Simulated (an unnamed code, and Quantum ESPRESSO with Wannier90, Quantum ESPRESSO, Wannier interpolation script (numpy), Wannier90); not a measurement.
# 1T WSTe monolayer in the unnamed code and in Quantum ESPRESSO with Wannier90

Aim: run one cell of 1T WSTe monolayer through two programs and see how far the Hall conductivities agree, and at what cost.

Calculated with the unnamed code, and Quantum ESPRESSO with Wannier90; PBE, plane waves, spinors with spin–orbit coupling; Wannier interpolation.

## Step 1: Set-up

The cell holds 3 atoms: 1 W, 1 S and 1 Te. Its edges and angles: a = 3.890 Å, b = 3.890 Å, c = 16.240 Å, α = 90.0°, β = 90.0°, γ = 120.0°. own sheet built from covalent radii, 13 A of vacuum; start for a relaxation. Vacuum lies along c.

As a file:

```cif
data_structure
_symmetry_space_group_name_H-M 'P 1'
_symmetry_Int_Tables_number 1
_cell_length_a 3.8896
_cell_length_b 3.8896
_cell_length_c 16.2400
_cell_angle_alpha 90.000
_cell_angle_beta 90.000
_cell_angle_gamma 120.000
_cell_volume 212.78
loop_
_atom_site_label
_atom_site_type_symbol
_atom_site_fract_x
_atom_site_fract_y
_atom_site_fract_z
_atom_site_occupancy
W1 W 0.00000 0.00000 0.51138 1
S2 S 0.33333 0.66667 0.59408 1
Te3 Te 0.66667 0.33333 0.39454 1
```

 

## Step 2: Coarse relaxation

The built sheet is only a guess, so atoms and in-plane cell are relaxed first, cheaply: no spin–orbit coupling and a coarse mesh. The height of the cell is held.

The input, input.yaml:

```yaml
crystal:
  lattice:
    - [3.88962, 0.0, 0.0]
    - [-1.94481, 3.36851, 0.0]
    - [0.0, 0.0, 16.24]
  atoms:
    - { symbol: W, position: [0.0, 0.0, 0.51138239] }
    - { symbol: S, position: [0.33333333, 0.66666667, 0.59407711] }
    - { symbol: Te, position: [0.66666667, 0.33333333, 0.39454051] }
kpoints:
  mp_grid: { grid: [5, 5, 1] }
scf:
  occupations: { method: fermi_dirac, width: 0.05 }
  max_iter: 100
  lower_state_search: "off"
hamiltonian:
  xc: pbe
  pseudopotentials: { kind: paw, paw: { folder: soft_1 } }
relax:
  adjacent_minimum: "off"
  f_tol: 0.05
  max_steps: 40
  cell: { fix: [c, alpha, beta] }
```

Started as:

```bash
> dft run input.yaml --threads 4 --pin off --max-ram 10240MiB --backend cpu --events-out ev --progress --plain --runs-dir out
```

Numbers of over 12 decimals in the logs are rounded to 6 here.

The program printed:

```text
Engine: dft, aarch64-unknown-linux-gnu
Pseudopotentials: kind: paw
Pseudopotential: W, paw, valence charge 14, recommended cutoff 420 eV (normal), soft_1/W.paw
Pseudopotential: S, paw, valence charge 6, recommended cutoff 420 eV (normal), soft_1/S.paw
Pseudopotential: Te, paw, valence charge 16, recommended cutoff 420 eV (normal), soft_1/Te.paw
Functional definition: PBE
[...]
F+E_penalty+E_count = -18268.66574605 eV   max|allowed force component| = 2.529e-2 eV/Å   (the final SCF, on the basis selected at the relaxed cell)
  cell:  # Å, volume = 156.9884 Å³
    - [3.340992, 0, 0]
    - [-1.670496, 2.893384, 0]
    - [0, 0, 16.24]
  atoms:
    - { symbol: W, position: [0, 0, 0.511387] }
    - { symbol: S, position: [0.333333, 0.666667, 0.600723] }
    - { symbol: Te, position: [0.666667, 0.333333, 0.387890] }
[key lines of the parts left out:]
SCF converged after 10 iterations
Free energy (F): -18268.665746 eV
Fermi energy:    2.566547 eV
P = ⅓ Tr σ = -0.0242 GPa (-0.242 kbar)
```

Elapsed: 7.2 s, on 4 threads of Arm Neoverse V1, shared host; peak memory 0.46 GiB; 22 s of CPU time.

Step by step:

```
step  energy less that of the first step (eV)  largest force component (eV/Å)  pressure (GPa)  volume (Å³)
   1                                   0.0000                          1.8195           -5.93       212.78
   2                                  -0.7015                          0.9256           -1.08       198.06
   3                                  -1.0969                          0.6229           -0.60       178.55
   4                                  -1.3328                          0.3216           -0.30       160.03
   5                                  -1.3307                          0.2635            0.25       152.94
   6                                  -1.3425                          0.0255           -0.02       156.99
  7*                                  -1.3401                          0.0253           -0.02       156.99
```

Relaxation steps marked * repeat the geometry before them on a plane-wave basis chosen anew for their cell, so energy and pressure can jump there. Relaxation step 5 was tried and not accepted.

Forces are held to the 6 operations that the run works with; a distortion that breaks them can't arise in this run.

```
cell as run  before  after   change
      a (Å)   3.890  3.341  -14.1 %
      b (Å)   3.890  3.341  -14.1 %
```

The atoms that moved most (Å, along periodic axes as changes of fractional coordinates times the final cell, across vacuum about the mean position):

```
atom     dx     dy      dz  length
 Te3  0.000  0.000  -0.108   0.108
  S2  0.000  0.000   0.108   0.108
```

Final coordinates:

```
W S Te
1.0
     3.34099    0.00000    0.00000
    -1.67050    2.89338    0.00000
     0.00000    0.00000   16.24000
W S Te
1 1 1
Cartesian
  0.0000 0.0000 8.3049
  0.0000 1.9289 9.7557
  1.6705 0.9645 6.2993
```

## Step 3: Relaxation

A finer mesh and a tighter force limit carry the relaxation on; a new start also renews the basis for the changed cell.

input.yaml, the sections that differ from step 2:

```yaml
crystal:
  lattice:
    - [3.3409917088, 0.0, 0.0]
    - [-1.6704958544, 2.8933836936, 0.0]
    - [0.0, 0.0, 16.24]
  atoms:
    - { symbol: W, position: [0.0, 0.0, 0.511386599] }
    - { symbol: S, position: [0.3333333333, 0.6666666667, 0.6007232093] }
    - { symbol: Te, position: [0.6666666667, 0.3333333333, 0.3878902017] }
kpoints:
  mp_grid: { grid: [8, 8, 1] }
relax:
  adjacent_minimum: "off"
  f_tol: 0.01
  max_steps: 60
  cell: { fix: [c, alpha, beta] }
# scf, hamiltonian: as in step 2
```

The program printed:

```text
[...]
Crystal: 3 atoms, lattice volume = 156.988 Å³
Basis set: ecut = 420 eV, 3103 PW (Γ), exchange–correlation on 48×48×240 points (8 copies of the dense FFT grid, shifted against one another)
Bands: 22, of which v1, the nominal top of the filled ones, is band 18 counted from 1 (17 counted from 0)
Symmetry: 6 space group operations
[...]
k-points: 10 of 64 (time reversal used)
[...]
-0.000000      -0.000000       0.007858
  P = ⅓ Tr σ = 0.0063 GPa (0.063 kbar)
--- Relaxed structure (3 steps of the walk, 3 accepted, 1 SCFs on fresh bases) ---
[...]
cell:  # Å, volume = 156.4490 Å³
    - [3.335248, 0.0, 0]
    - [-1.667624, 2.888409, 0]
    - [0, 0, 16.24]
  atoms:
    - { symbol: W, position: [-1.3276649563183697e-19, 0, 0.511141] }
    - { symbol: S, position: [0.333333, 0.666667, 0.601265] }
    - { symbol: Te, position: [0.666667, 0.333333, 0.387594] }
[key lines of the parts left out:]
SCF converged after 8 iterations
Free energy (F): -18268.615494 eV
Fermi energy:    2.621489 eV
```

It took 4.2 s on 4 threads; peak memory 0.43 GiB; 14 s of CPU time.

The steps of the relaxation:

```
step  energy less that of the first step (eV)  largest force component (eV/Å)  pressure (GPa)  volume (Å³)
   1                                   0.0000                          0.1214            0.07       156.99
   2                                  -0.0008                          0.0185           -0.01       156.32
   3                                  -0.0008                          0.0061            0.01       156.45
  4*                                  -0.0007                          0.0061            0.01       156.45
```

Relaxation steps marked * repeat the geometry before them on a plane-wave basis chosen anew for their cell, so energy and pressure can jump there.

Forces are held to the 6 operations that the run works with; a distortion that breaks them can't arise in this run.

```
cell as run  before  after  change
      a (Å)   3.341  3.335  -0.2 %
      b (Å)   3.341  3.335  -0.2 %
```

The relaxed structure:

```xyz
3
Lattice="3.3352 0.0000 0.0000 -1.6676 2.8884 0.0000 0.0000 0.0000 16.2400" Properties=species:S:1:pos:R:3
W     0.0000    0.0000    8.3009
S     0.0000    1.9256    9.7645
Te    1.6676    0.9628    6.2945
```

The relaxations use PAW potentials, the runs below norm-conserving ones.

## Step 4: SCF on spinors, the unnamed code

A spin Hall current needs spin–orbit coupling here, so the states are spinors from the start. The run fixes the density and the energy scale for the windows of the Wannier step. A path through the zone is solved too, as a test for the model.

The input, input.yaml:

```yaml
crystal:
  lattice:
    - [3.3352475064, 0.0, 0.0]
    - [-1.6676237532, 2.8884090684, 0.0]
    - [0.0, 0.0, 16.24]
  atoms:
    - { symbol: W, position: [0.0, 0.0, 0.5111405806] }
    - { symbol: S, position: [0.3333333333, 0.6666666667, 0.6012652692] }
    - { symbol: Te, position: [0.6666666667, 0.3333333333, 0.3875941602] }
kpoints:
  mp_grid: { grid: [7, 7, 1] }
  band_path:
    path:
      - [0.0, 0.0, 0.0]
      - [0.5, 0.0, 0.0]
      - [0.3333333333, 0.3333333333, 0.0]
      - [0.0, 0.0, 0.0]
    npoints: 15
scf:
  occupations: { method: fermi_dirac, width: 0.05 }
  n_extra_bands: 12
  max_iter: 120
  lower_state_search: "off"
hamiltonian:
  xc: pbe
  pseudopotentials: { kind: nc_fr }
magnetization:
  noncollinear: true
  spin_orbit: true
basis:
  ecutwfc: 870.0
output:
  write_bands: true
  eigenvalues: true
checkpoint:
  write: ck
```

The program printed:

```text
Warning: basis.ecutwfc = 870 eV is below the records' recommended 1088.45545 eV, and the density's cutoff is lower with it unless basis.ecutrho_ratio is high enough to keep the records' density cutoff: compare with a run at a higher cutoff
[...]
k-point 0: bands = [... 32 lower, 2.1228, 2.1228, 2.3710, 2.3710, 3.4725, 3.4725, 3.9136, 3.9136, ... 8 higher]
  k-point 1: bands = [... 32 lower, 1.6344, 1.8014, 2.0534, 2.0869, 3.3796, 3.4603, 4.0379, 4.1451, ... 8 higher]
  k-point 2: bands = [... 32 lower, 1.2764, 1.3797, 1.5784, 1.6272, 3.1568, 3.3503, 4.0562, 4.0933, ... 8 higher]
  k-point 7: bands = [... 32 lower, -0.6181, -0.6088, 2.5116, 2.5952, 2.9493, 3.0820, 4.0836, 4.2588, ... 8 higher]
[key lines of the parts left out:]
SCF converged after 8 iterations
Magnetization: |M| = 0.0000 μB,  M = (+0.0000, +0.0000, +0.0000) μB
Free energy (F): -5218.751048 eV
Fermi energy:    2.751166 eV
```

It took 61 s on 4 threads; peak memory 1.7 GiB; 4 min of CPU time.

Numbers from this step:

```
Fermi energy                      : 2.751 eV
gap, the smaller of mesh and path : 0.178 eV
```

The run, held to time reversal, converged; its Fermi energy lies at 2.75 eV on this program's zero.

The cutoff lies under the one recommended for these potentials, to save time; total energies need not be converged at it.

## Step 5: Topological invariants

The run restarts from the converged density, follows the filled states over planes of the zone, and reads parities where the symmetry of the state allows it.

input.yaml, the sections that differ from step 4:

```yaml
kpoints:
  mp_grid: { grid: [7, 7, 1] }
checkpoint:
  read: ck
output:
  topological_invariants: true
# crystal, scf, hamiltonian, magnetization, basis: as in step 4
```

The program printed:

```text
[...]
Crystal: 3 atoms, lattice volume = 156.449 Å³
Basis set: ecut = 870 eV, 9007 PW (Γ)
Bands: 48, of which v1, the nominal top of the filled ones, is band 36 counted from 1 (35 counted from 0)
Symmetry: 6 space group operations + 6 with time reversal
[...]
k-points: 8 of 49 (time reversal used)
[...]
--- Topological invariants of the lowest 36 bands, as many as the electrons (of this functional, at the state reached) ---
  two sampled axes: the sheet's index is ν = 0
  bands 36 and 37 are separated throughout the plane, as estimated from the states at the SCF's k-points
  smallest direct gap kept (no minimum is searched for): 0.3528 eV, known to 6.8e-4 eV, at k = (0.2679, 0.4643, 0.0000) in reciprocal vectors
  plane       ν
  k3 = 0      0
[key lines of the parts left out:]
Converged-ψ floor refinement (derivative, response, wavefunction or occupation consumer): ⟨swp⟩=8.8  Hψ=3276  notcnv=0
SCF converged after 3 iterations
Magnetization: |M| = 0.0000 μB,  M = (+0.0000, +0.0000, +0.0000) μB
Free energy (F): -5218.751048 eV
Fermi energy:    2.751111 eV
```

It took 55 s on 4 threads; peak memory 1.7 GiB; 3.4 min of CPU time.

Planes of the zone:

```
normal   place  result
    b3  centre   ν = 0
```

The Z₂ index is 0: no edge states are protected by time reversal.

## Step 6: Overlaps and projections

The dense sums are done on a tight-binding model made from this coarse mesh. The frozen window covers the Fermi energy, where the model has to be best; the outer window reaches high to give the trial orbitals states to project on.

Trial orbitals: W 6s, W 5d, S 3s, S 3p, Te 5s and Te 5p (28 spinor functions). The windows are counted from 2.77 eV, midway between the highest filled and the lowest empty state of the run before: outer to 10.3 eV above it, frozen to 3.1 eV.

input.yaml, the sections that differ from step 5:

```yaml
checkpoint:
  read: ck
  post_process_only: true
output:
  wannier:
    kmesh: [5, 5, 1]
    projections:
      - { species: W, l: s, shell: 6 }
      - { species: W, l: d, shell: 5 }
      - { species: S, l: s, shell: 3 }
      - { species: S, l: p, shell: 3 }
      - { species: Te, l: s, shell: 5 }
      - { species: Te, l: p, shell: 5 }
    seedname: w
    disentanglement:
      window: [-12.13, 13.04]
      frozen_window: [-12.13, 5.87]
      conv_tol: 1.0e-07
      mix: 1.0
    minimise: true
    stability_check: false
    conv_tol: 1.0e-05
    max_iter: 1500
    write_tb: true
# crystal, kpoints, scf, hamiltonian, magnetization, basis: as in step 5
```

The program printed:

```text
[...]
Crystal: 3 atoms, lattice volume = 156.449 Å³
Basis set: ecut = 870 eV, 9007 PW (Γ)
Bands: 48, of which v1, the nominal top of the filled ones, is band 36 counted from 1 (35 counted from 0)
Symmetry: 6 space group operations + 6 with time reversal
[...]
k-points: 8 of 49 (time reversal used)
Projection manifold: j_resolved (fully-relativistic pseudo-atomic orbitals)
[...]
WARN: <dir> 122 periodic images of 122 elements of H(R) lie 4.88e-4 to 1.95e-3 Å beyond their element's nearest image, near the 9.77e-4 Å window within which an element is shared among its images; whether they share it moves the interpolated H(k) by 2.9e-2 eV (Frobenius norm, root mean square over the Brillouin zone); at the model's own mesh points H(k) does not change
[key lines of the parts left out:]
Magnetization: |M| = 0.0000 μB,  M = (+0.0000, +0.0000, +0.0000) μB
Free energy (F): -5218.751048 eV
Fermi energy:    2.751166 eV
```

It took 60 s on 4 threads; peak memory 1.5 GiB; 3.9 min of CPU time.

Numbers from this step:

| Quantity | Value |
| --- | --- |
| gauge-invariant spread | 41.42 Å² |
| total spread | 50.55 Å² |
| line searches of the spread | 728 |
| subspace iterations | 40 |

[end of part 1 of 3]

[Logs and program files are shortened in this print: banners, set-up blocks, solver, clock and traceback lines can be left out without a mark of their own.]

[Logs are printed without paths, hosts, clocks, repeated set-up lines and the standing remarks that a program may print on its own settings, such as how far it seeks lower states.]

[Hosts, paths, dates, database ids (printed as entryN), source tags and the programs' standing remarks are cut or masked in the printed files.]

[Where a cell is said to come from a database of computed structures, the database is the Materials Project.]

[Lattice constants of own cells that a recipe calls measured were typed without a cited source.]

[This study's Quantum ESPRESSO runs used version 7.5.]
